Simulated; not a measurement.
**Dielectric response of Li2Se (111) films**

Aim: the electronic and static ε of antifluorite Li2Se (111) from films of several thicknesses in a field.

Calculated with an electronic-structure code; plane-wave DFT, PBE, built-in PAW (set soft_1); PAW set soft_1, in the first sound run; inputs show where later runs differ.

## Step 1: Set-up

The cell holds 6 atoms: 4 Li and 2 Se. Its edges and angles: a = 4.243 Å, b = 4.243 Å, c = 23.196 Å, α = 90.0°, β = 90.0°, γ = 120.0°. It derives from Li2Se (antifluorite Li2Se). Vacuum lies along c.

## Step 2: Relaxation, 6 atoms, units 2

The structure is relaxed first, because levels and dipoles at a surface follow the positions of the outer atoms.

File input.yaml:

```yaml
crystal:
  lattice:
    - [4.24264069, 0.0, 0.0]
    - [-2.12132034, 3.67423461, 0.0]
    - [0.0, 0.0, 23.1961524227]
  atoms:
    - { symbol: Li, position: [0.66666667, 0.33333333, 0.3879953811] }
    - { symbol: Se, position: [0.33333333, 0.66666667, 0.4253302541] }
    - { symbol: Li, position: [0.0, 0.0, 0.462665127] }
    - { symbol: Li, position: [0.33333333, 0.66666667, 0.537334873] }
    - { symbol: Se, position: [0.0, 0.0, 0.5746697459] }
    - { symbol: Li, position: [0.66666667, 0.33333333, 0.6120046189] }
kpoints:
  mp_grid: { grid: [6, 6, 1] }
hamiltonian:
  xc: pbe
  pseudopotentials: { kind: paw, paw: { folder: soft_1 } }
scf:
  occupations: { method: fixed }
  convergence: { dr2_threshold: 1.0e-09 }
efield:
  axis: 3
  dipole_correction: true
  ramp_position: 0.97
  ramp_width: 0.06
relax:
  f_tol: 0.003
  max_steps: 100
output:
  eigenvalues: true
  write_potential: true
  write_density: true
  volumetric_format: npy
```

The run is started by

```
> dft run input.yaml --threads 4 --pin off --max-ram 8192MiB --backend cpu --events-out ev --progress --plain --runs-dir out
```

Numbers of over 12 decimals in the logs are rounded to 6 here.

Output:

```text
Engine: dft, aarch64-unknown-linux-gnu
Pseudopotentials: kind: paw
Pseudopotential: Li, paw, valence charge 3, recommended cutoff 420 eV (normal), soft_1/Li.paw
Pseudopotential: Se, paw, valence charge 16, recommended cutoff 420 eV (normal), soft_1/Se.paw
Functional definition: PBE
  parameter kappa = 0.804
  parameter beta = 0.066725
  exchange = pbe_x(kappa = kappa, mu = beta*pi^2/3)
  correlation = pbe_c(beta = beta)
Crystal: 6 atoms, lattice volume = 361.592 Å³
Basis set: ecut = 420 eV, 7043 PW (Γ), exchange–correlation on 60×60×320 points (8 copies of the dense FFT grid, shifted against one another)
Bands: 28, of which v1, the nominal top of the filled ones, is band 22 counted from 1 (21 counted from 0)
Symmetry: 6 space group operations
k-points: 7 of 36 (time reversal used)
Non-local potential: Li, projectors of the file, l = 0: 3, l = 1: 2, l = 2: 1
Non-local potential: Se, projectors of the file, l = 0: 2, l = 1: 2, l = 2: 3, l = 3: 1
PAW form: soft (Blöchl's): semilocal exchange-correlation on the pseudo side does not see the compensation charge
PAW one-centre angular grid: Li, 110 points (default); XC on 96 Gauss nodes
PAW one-centre angular grid: Se, 590 points (default); XC on 64 Gauss nodes
Initial density: superposition of atomic densities (neutral atoms: chi_scale 0, normalization atom)
Initial wavefunctions: pseudopotential atomic-orbital guess
Functional: x = pbe(κ = 0.804, μ = 0.219515), c = pbe(β = 0.066725)
SCF iter   1: F=—  HF=-11765.373509 eV  |F-HF|=—  |Δ(HF+E_count)|=         —  Δρ=1.60e-2  dr2=4.25e0  ethr=3.10e-3  p=0.000 e·Å  D=5.90e-15 V/Å  ΔV_dip=-0.00 eV  dr2_dipole=6.17e-9  V_vac-E_F(+/−)=9.11/9.11 eV  ⟨swp⟩=5.3  Hψ=789  notcnv=0  defer=27
efield: sawtooth ramp at fractional position 0.9700 (set: `efield.ramp_position`, or a place that a band, a saddle search or an elastic batch's reference lends), width 0.0600; the density the first Hamiltonian is built on has a dipole p = 0.000 e·Å; the dipole correction subtracts the counter field D = 5.90e-15 V/Å, which shifts the + side's vacuum level by -0.00 eV against the − side's; the planar-averaged density in the ramp window peaks in size at 2.7e-6 e/Å³
preconditioner: auto → Resta (q_TF=auto, 1.921 Å⁻¹)  ε∞=1.6  [insulator: Δε(μ)=4.226 eV  Ē_g=10.086 eV  n_scr=56 (ndim 8)  ℏωp=7.8 eV  f_vac=0.602  ε∞_Penn≈1.6  vacuum switching on, ρ_ref=7.4e-3 e/Å³]
SCF iter   2: F=—  HF=-11763.981193 eV  |F-HF|=—  |Δ(HF+E_count)|=    1.39e0  Δρ=7.30e-3  dr2=4.46e-1  ethr=3.10e-3  p=-0.000 e·Å  D=-3.39e-5 V/Å  ΔV_dip=0.00 eV  dr2_dipole=1.84e-8  V_vac-E_F(+/−)=5.54/5.54 eV  ⟨swp⟩=3.0  Hψ=355  notcnv=0  defer=24
density mixer auto → msr1: gapped (density of states about μ 0.01 of a free-electron gas's, 56 screened modes)
SCF iter   3: F=—  HF=-11763.900685 eV  |F-HF|=—  |Δ(HF+E_count)|=   8.05e-2  Δρ=3.35e-3  dr2=9.08e-2  ethr=1.01e-3  p=0.000 e·Å  D=1.74e-5 V/Å  ΔV_dip=-0.00 eV  dr2_dipole=8.72e-9  V_vac-E_F(+/−)=4.83/4.83 eV  ⟨swp⟩=2.3  Hψ=246  notcnv=0  defer=27
SCF iter   4: F=—  HF=-11763.913279 eV  |F-HF|=—  |Δ(HF+E_count)|=   1.26e-2  Δρ=9.04e-4  dr2=8.39e-3  ethr=2.06e-4  p=-0.000 e·Å  D=-3.12e-5 V/Å  ΔV_dip=0.00 eV  dr2_dipole=2.09e-8  V_vac-E_F(+/−)=4.07/4.07 eV  ⟨swp⟩=3.0  Hψ=267  notcnv=0  defer=27
SCF iter   5: F=—  HF=-11763.916636 eV  |F-HF|=—  |Δ(HF+E_count)|=   3.36e-3  Δρ=2.43e-4  dr2=4.14e-4  ethr=1.91e-5  p=0.000 e·Å  D=3.01e-5 V/Å  ΔV_dip=-0.00 eV  dr2_dipole=1.99e-8  V_vac-E_F(+/−)=4.04/4.04 eV  ⟨swp⟩=2.7  Hψ=300  notcnv=0  defer=27
SCF iter   6: F=—  HF=-11763.916824 eV  |F-HF|=—  |Δ(HF+E_count)|=   1.88e-4  Δρ=9.11e-5  dr2=3.36e-5  ethr=9.40e-7  p=-0.000 e·Å  D=-2.00e-5 V/Å  ΔV_dip=0.00 eV  dr2_dipole=9.17e-9  V_vac-E_F(+/−)=4.02/4.02 eV  ⟨swp⟩=2.7  Hψ=361  notcnv=0  defer=27
SCF iter   7: F=—  HF=-11763.916879 eV  |F-HF|=—  |Δ(HF+E_count)|=   5.49e-5  Δρ=1.88e-5  dr2=3.03e-6  ethr=7.65e-8  p=0.000 e·Å  D=3.84e-5 V/Å  ΔV_dip=-0.00 eV  dr2_dipole=3.34e-8  V_vac-E_F(+/−)=4.01/4.01 eV  ⟨swp⟩=2.9  Hψ=317  notcnv=0  defer=28
SCF iter   8: F=—  HF=-11763.916826 eV  |F-HF|=—  |Δ(HF+E_count)|=   5.31e-5  Δρ=4.01e-6  dr2=3.07e-7  ethr=6.88e-9  p=-0.000 e·Å  D=-6.41e-5 V/Å  ΔV_dip=0.00 eV  dr2_dipole=9.29e-8  V_vac-E_F(+/−)=4.02/4.02 eV  ⟨swp⟩=2.1  Hψ=252  notcnv=0  defer=26
SCF iter   9: F=—  HF=-11763.916826 eV  |F-HF|=—  |Δ(HF+E_count)|=   7.42e-8  Δρ=2.44e-6  dr2=1.27e-7  ethr=6.97e-10  p=0.000 e·Å  D=4.24e-5 V/Å  ΔV_dip=-0.00 eV  dr2_dipole=4.06e-8  V_vac-E_F(+/−)=4.02/4.02 eV  ⟨swp⟩=2.0  Hψ=228  notcnv=0  defer=26
SCF iter  10: F=—  HF=-11763.916826 eV  |F-HF|=—  |Δ(HF+E_count)|=   1.26e-8  Δρ=1.06e-6  dr2=2.16e-8  ethr=2.90e-10  p=0.000 e·Å  D=1.69e-5 V/Å  ΔV_dip=-0.00 eV  dr2_dipole=6.56e-9  V_vac-E_F(+/−)=4.02/4.02 eV  ⟨swp⟩=2.0  Hψ=228  notcnv=0  defer=26
SCF iter  11: F=—  HF=-11763.916826 eV  |F-HF|=—  |Δ(HF+E_count)|=   8.64e-9  Δρ=2.45e-7  dr2=1.03e-9  ethr=4.90e-11  p=0.000 e·Å  D=3.75e-6 V/Å  ΔV_dip=-0.00 eV  dr2_dipole=3.10e-10  V_vac-E_F(+/−)=4.02/4.02 eV  ⟨swp⟩=2.0  Hψ=228  notcnv=0  defer=26
iter 12 did not close the SCF: its close was put off until two iterations running show no level that it waits for move by more than its bar (scf_convergence_deferred on its scf_iter line)
SCF iter  12: F=-11763.916826 eV  HF=-11763.916826 eV  |F-HF|=7.46e-11  |Δ(HF+E_count)|=   1.56e-9  Δρ=9.00e-8  dr2=1.97e-11  ethr=2.27e-12  p=0.000 e·Å  D=3.69e-7 V/Å  ΔV_dip=-0.00 eV  dr2_dipole=2.47e-12  V_vac-E_F(+/−)=4.02/4.02 eV  ⟨swp⟩=18.0  Hψ=1547  notcnv=0
iter 13 did not close the SCF: its close was put off until two iterations running show no level that it waits for move by more than its bar (scf_convergence_deferred on its scf_iter line)
SCF iter  13: F=-11763.916826 eV  HF=-11763.916826 eV  |F-HF|=7.28e-12  |Δ(HF+E_count)|=  8.91e-11  Δρ=1.59e-8  dr2=1.76e-12  ethr=1.00e-12  p=0.000 e·Å  D=1.57e-8 V/Å  ΔV_dip=-0.00 eV  dr2_dipole=3.79e-14  V_vac-E_F(+/−)=4.02/4.02 eV  ⟨swp⟩=5.0  Hψ=920  notcnv=0
SCF iter  14: F=-11763.916826 eV  HF=-11763.916826 eV  |F-HF|=9.09e-12  |Δ(HF+E_count)|=  1.27e-11  Δρ=4.38e-9  dr2=1.05e-13  ethr=1.00e-12  p=0.000 e·Å  D=7.64e-9 V/Å  ΔV_dip=-0.00 eV  dr2_dipole=1.34e-15  V_vac-E_F(+/−)=4.02/4.02 eV  ⟨swp⟩=4.0  Hψ=746  notcnv=0
SCF 1 converged in 14 iterations: F = -11763.916826 eV  dr2 = 1.05e-13
  greatest PAW one-centre occupation: 1.000 electrons in one spin orbital (limit 2), on the Se atom at site 4 (counted from 0), in its partial waves of l = 2
[...]
relax step   4: F+E_penalty+E_count = -11763.99788286 eV  Δ(F+E_penalty+E_count) = -3.412e-4 eV  max|allowed force component| = 3.050e-3 eV/Å  Δτ_max = 0.0098 Å  (8 SCF iters, accepted)
SCF iter   1: F=—  HF=-11763.997947 eV  |F-HF|=—  |Δ(HF+E_count)|=         —  Δρ=1.99e-5  dr2=3.93e-6  ethr=2.96e-8  p=0.000 e·Å  D=1.59e-8 V/Å  ΔV_dip=-0.00 eV  dr2_dipole=7.07e-15  V_vac-E_F(+/−)=4.71/4.71 eV  ⟨swp⟩=2.6  Hψ=413  notcnv=0  defer=26
efield: sawtooth ramp at fractional position 0.9700 (set: `efield.ramp_position`, or a place that a band, a saddle search or an elastic batch's reference lends), width 0.0600; the density the first Hamiltonian is built on has a dipole p = 0.000 e·Å; the dipole correction subtracts the counter field D = 1.59e-8 V/Å, which shifts the + side's vacuum level by -0.00 eV against the − side's; the planar-averaged density in the ramp window peaks in size at 8.8e-6 e/Å³
preconditioner: auto → Resta (q_TF=auto, 1.921 Å⁻¹)  ε∞=1.8  [insulator: Δε(μ)=3.229 eV  Ē_g=8.939 eV  n_scr=56 (ndim 8)  ℏωp=7.8 eV  f_vac=0.668  ε∞_Penn≈1.8  vacuum switching on, ρ_ref=5.8e-3 e/Å³]
SCF iter   2: F=—  HF=-11763.997890 eV  |F-HF|=—  |Δ(HF+E_count)|=   5.71e-5  Δρ=9.24e-6  dr2=6.28e-7  ethr=8.94e-9  p=-0.000 e·Å  D=-8.91e-9 V/Å  ΔV_dip=0.00 eV  dr2_dipole=6.75e-16  V_vac-E_F(+/−)=4.71/4.71 eV  ⟨swp⟩=2.0  Hψ=292  notcnv=0  defer=12  κ⁻¹=1.0e0(r=1)
density mixer auto → broyden: gapped, where msr1 would fit the directions that read negative (density of states about μ 0.01 of a free-electron gas's, 56 screened modes)
SCF iter   3: F=—  HF=-11763.997890 eV  |F-HF|=—  |Δ(HF+E_count)|=   8.42e-8  Δρ=5.44e-6  dr2=2.02e-7  ethr=1.43e-9  p=-0.000 e·Å  D=-1.06e-9 V/Å  ΔV_dip=0.00 eV  dr2_dipole=1.59e-15  V_vac-E_F(+/−)=4.71/4.71 eV  ⟨swp⟩=2.0  Hψ=215  notcnv=0  defer=12  κ⁻¹=4.4e-2(r=2)
SCF iter   4: F=—  HF=-11763.997890 eV  |F-HF|=—  |Δ(HF+E_count)|=   9.77e-8  Δρ=9.61e-7  dr2=2.44e-9  ethr=4.60e-10  p=-0.000 e·Å  D=-2.18e-8 V/Å  ΔV_dip=0.00 eV  dr2_dipole=4.11e-15  V_vac-E_F(+/−)=4.71/4.71 eV  ⟨swp⟩=2.0  Hψ=224  notcnv=0  defer=12  κ⁻¹=5.5e-4(r=3)
iter 5 did not close the SCF: its close was put off until two iterations running show no level that it waits for move by more than its bar (scf_convergence_deferred on its scf_iter line)
SCF iter   5: F=-11763.997890 eV  HF=-11763.997890 eV  |F-HF|=5.11e-9  |Δ(HF+E_count)|=   4.87e-8  Δρ=2.80e-7  dr2=2.26e-10  ethr=2.27e-12  p=0.000 e·Å  D=7.37e-9 V/Å  ΔV_dip=-0.00 eV  dr2_dipole=2.12e-15  V_vac-E_F(+/−)=4.71/4.71 eV  ⟨swp⟩=11.4  Hψ=1135  notcnv=0  κ⁻¹=3.4e-5(r=4)
iter 6 did not close the SCF: its close was put off until two iterations running show no level that it waits for move by more than its bar (scf_convergence_deferred on its scf_iter line)
SCF iter   6: F=-11763.997890 eV  HF=-11763.997890 eV  |F-HF|=7.59e-10  |Δ(HF+E_count)|=   4.46e-9  Δρ=5.22e-8  dr2=2.31e-11  ethr=1.00e-12  p=-0.000 e·Å  D=-1.33e-8 V/Å  ΔV_dip=0.00 eV  dr2_dipole=6.46e-15  V_vac-E_F(+/−)=4.71/4.71 eV  ⟨swp⟩=7.0  Hψ=1039  notcnv=0  κ⁻¹=4.4e-6(r=5)
iter 7 did not close the SCF: its close was put off until two iterations running show no level that it waits for move by more than its bar (scf_convergence_deferred on its scf_iter line)
SCF iter   7: F=-11763.997890 eV  HF=-11763.997890 eV  |F-HF|=4.31e-10  |Δ(HF+E_count)|=  3.24e-10  Δρ=1.98e-8  dr2=1.35e-12  ethr=1.00e-12  p=0.000 e·Å  D=1.12e-8 V/Å  ΔV_dip=-0.00 eV  dr2_dipole=2.01e-15  V_vac-E_F(+/−)=4.71/4.71 eV  ⟨swp⟩=5.6  Hψ=863  notcnv=0  κ⁻¹=3.1e-7(r=6)
iter 8 did not close the SCF: its close was put off until two iterations running show no level that it waits for move by more than its bar (scf_convergence_deferred on its scf_iter line)
SCF iter   8: F=-11763.997890 eV  HF=-11763.997890 eV  |F-HF|=2.18e-11  |Δ(HF+E_count)|=  4.11e-10  Δρ=4.21e-9  dr2=1.11e-13  ethr=1.00e-12  p=-0.000 e·Å  D=-1.31e-8 V/Å  ΔV_dip=0.00 eV  dr2_dipole=4.51e-15  V_vac-E_F(+/−)=4.71/4.71 eV  ⟨swp⟩=4.9  Hψ=810  notcnv=0  κ⁻¹=4.4e-8(r=7)
iter 9 did not close the SCF: its close was put off until two iterations running show no level that it waits for move by more than its bar (scf_convergence_deferred on its scf_iter line)
SCF iter   9: F=-11763.997890 eV  HF=-11763.997890 eV  |F-HF|=9.09e-12  |Δ(HF+E_count)|=  1.46e-11  Δρ=2.15e-9  dr2=2.36e-14  ethr=1.00e-12  p=0.000 e·Å  D=4.78e-9 V/Å  ΔV_dip=-0.00 eV  dr2_dipole=3.20e-16  V_vac-E_F(+/−)=4.71/4.71 eV  ⟨swp⟩=3.0  Hψ=600  notcnv=0  κ⁻¹=5.9e-9(r=8)
SCF iter  10: F=-11763.997890 eV  HF=-11763.997890 eV  |F-HF|=1.82e-12  |Δ(HF+E_count)|=  1.82e-12  Δρ=6.72e-10  dr2=1.20e-15  ethr=1.00e-12  p=0.000 e·Å  D=8.30e-10 V/Å  ΔV_dip=-0.00 eV  dr2_dipole=6.17e-19  V_vac-E_F(+/−)=4.71/4.71 eV  ⟨swp⟩=2.1  Hψ=564  notcnv=0
SCF 5 converged in 10 iterations: F = -11763.997890 eV  dr2 = 1.20e-15
relax step   5: F+E_penalty+E_count = -11763.99788982 eV  Δ(F+E_penalty+E_count) = -6.967e-6 eV  max|allowed force component| = 4.474e-4 eV/Å  Δτ_max = 0.0021 Å  (10 SCF iters, accepted)
SCF converged after 10 iterations
Stability not checked: this state was not tested for a lower state beside it, because the mixer in use, unlike msr1, does not test its closes by its own steps (another_mixer; see scf.mixing.algorithm and scf.lower_state_search)
Free energy (F): -11763.997890 eV
Harris-Foulkes:  -11763.997890 eV  (|F-HF|=1.82e-12)
Internal energy: -11763.997890 eV  (E = F + TS)
E sigma→0 (E₀):  -11763.997890 eV
Fermi energy:    -2.365194 eV
Dipole field:    D = 0.000000 V/Å  (p = 0.000000 e·Å, saw-weighted, corrected)
Work function:   Φ+ = 4.7110 eV   Φ− = 4.7110 eV
Levels:          The Fermi level and band energies are counted from a zero that moves with the ramp; work functions are not
--- Per-component energies (eV) ---
  E_band       = -1426.813908
  E_kinetic    = 289.216410
  E_local      = -29556.021529  (includes V_loc(G=0)·N_el)
  E_nonlocal   = -787.765030
  E_hartree    = 14652.027094
  E_xc         = -207.920130
  E_vxc        = -229.455809  (∫ρ·V_xc dr)
  E_paw        = -4356.780915  (= ΣΔE_a)
  E_vpaw       = -446.842485  (= ΣTr[D̂ρ^β])
  E_aug_tail   = 0.000344  (compensation charges beyond the density's cutoff)
  E_efield     = 0.000000  (sawtooth field / dipole correction)
  E_vefield    = 0.000000  (∫n·V_field dr)
  E_ewald      = 8203.245865
  E_smearing   = -0.000000  (= −TS)
  E_closure    = -0.000000  (closes the sum)
  Σ components = -11763.997890   (vs F -11763.997890, Δ=0.00e0)
--- Forces (eV/Å), atoms counted from 1 ---
  atom   1  Li     0.00000000    -0.00000000     0.00037830
  atom   2  Se     0.00000000     0.00000000    -0.00000872
  atom   3  Li    -0.00000000     0.00000000     0.00044744
  atom   4  Li     0.00000000    -0.00000000    -0.00044743
  atom   5  Se    -0.00000000     0.00000000     0.00000873
  atom   6  Li    -0.00000000     0.00000000    -0.00037832
  max |Σ_I F_I| component: 5.57e-10 eV/Å
--- Band table (eV; the first three rows and the last of 7) ---
  k-point 0: bands = [... 18 lower, -2.6049, -2.6049, -2.3652, -2.3652, 0.8630, 1.5474, 2.2197, 2.7006, ... 2 higher]
  k-point 1: bands = [... 18 lower, -3.0424, -2.8769, -2.7820, -2.5464, 1.3341, 1.7228, 2.5605, 2.8719, ... 2 higher]
  k-point 2: bands = [... 18 lower, -3.6396, -3.2978, -2.8841, -2.7450, 1.6198, 2.1982, 2.4933, 3.1646, ... 2 higher]
  k-point 6: bands = [... 18 lower, -4.2901, -3.7866, -3.0243, -3.0243, 2.1276, 3.4633, 3.4633, 3.4747, ... 2 higher]
--- Relaxed structure (5 steps of the walk, 5 accepted, 0 SCFs on fresh bases) ---
  F+E_penalty+E_count = -11763.99788982 eV   max|allowed force component| = 4.474e-4 eV/Å
  atoms:
    - { symbol: Li, position: [0.666667, 0.333333, 0.396340] }
    - { symbol: Se, position: [0.333333, 0.666667, 0.423733] }
    - { symbol: Li, position: [3.2586829155116797e-19, 3.258682908516954e-19, 0.464276] }
    - { symbol: Li, position: [0.333333, 0.666667, 0.535724] }
    - { symbol: Se, position: [3.231608612388727e-19, 3.23160860545227e-19, 0.576267] }
    - { symbol: Li, position: [0.666667, 0.333333, 0.603660] }
```

Run time: 25 s. Hardware: 4 threads of Arm Neoverse N1, shared host; peak memory 0.63 GiB; 93 s of CPU time.

Relaxation path:

```
step  energy less that of the first step (eV)  largest force component (eV/Å)
   1                                   0.0000                          0.3976
   2                                  -0.0747                          0.1560
   3                                  -0.0807                          0.0276
   4                                  -0.0811                          0.0031
   5                                  -0.0811                          0.0004
```

Forces are held to the 6 operations that the run works with; a distortion that breaks them can't arise in this run.

The atoms that moved most (Å):

```
atom     dx     dy      dz  length
 Li1  0.000  0.000   0.194   0.194
 Li6  0.000  0.000  -0.194   0.194
 Li4  0.000  0.000  -0.037   0.037
 Li3  0.000  0.000   0.037   0.037
 Se2  0.000  0.000  -0.037   0.037
 Se5  0.000  0.000   0.037   0.037
```

The relaxed structure:

```xyz
6
Lattice="4.2426 0.0000 0.0000 -2.1213 3.6742 0.0000 0.0000 0.0000 23.1962" Properties=species:S:1:pos:R:3
Li    2.1213    1.2247    9.1936
Se    0.0000    2.4495    9.8290
Li    0.0000    0.0000   10.7694
Li    0.0000    2.4495   12.4267
Se    0.0000    0.0000   13.3672
Li    2.1213    1.2247   14.0026
```

This step gave:

| Property | Result |
| --- | --- |
| gap on the k-mesh | 3.228 eV |
| dipole along the normal | 3.23e-9 e·Å |
| ionisation energy, upper face | 4.711 eV |
| electron affinity, upper face | 1.483 eV |

Running mean over 3.464 Å of the planar mean; the ramp of the sawtooth is left out. Electron's electrostatic potential energy less the highest filled level against z:

```
z (Å)  electron's electrostatic potential energy less the highest filled level (eV)
  3.0                                                                          4.71
  3.5                                                                          4.71
  4.0                                                                          4.71
  4.5                                                                          4.71
  5.0                                                                          4.71
  5.5                                                                          4.70
  6.0                                                                          4.69
  6.5                                                                          4.62
  7.0                                                                          4.39
  7.5                                                                          3.63
  8.0                                                                          2.62
  8.5                                                                          1.78
  9.0                                                                         0.879
  9.5                                                                         0.313
 10.0                                                                        0.0878
 10.5                                                                       -0.0739
 11.0                                                                       -0.0634
 11.5                                                                        0.0405
 12.0                                                                       -0.0131
 12.5                                                                        -0.104
 13.0                                                                        0.0246
 13.5                                                                         0.197
 14.0                                                                         0.608
 14.5                                                                          1.42
 15.0                                                                          2.30
 15.5                                                                          3.21
 16.0                                                                          4.17
 16.5                                                                          4.57
 17.0                                                                          4.67
 17.5                                                                          4.70
 18.0                                                                          4.71
 18.5                                                                          4.71
 19.0                                                                          4.71
 19.5                                                                          4.71
 20.0                                                                          4.71
```

The relaxation took 5 steps and lowered the energy by 0.081 eV; the largest force on the free atoms ends at 4.5e-4 eV/Å.

The gap is 3.23 eV, with the valence edge 4.71 eV and the conduction edge 1.48 eV under the upper vacuum level.

[end of part 1 of 5]

[Logs are printed without paths, hosts, clocks, repeated set-up lines and the standing remarks that a program may print on its own settings, such as how far it seeks lower states.]

[Hosts, paths, dates, database ids (printed as entryN), source tags and the programs' standing remarks are cut or masked in the printed files.]

[Maps of the electrostatic potential energy from the program leave out the sawtooth potential of an applied field or a dipole correction, so their vacuum need not be flat; planar profiles and work functions include it.]
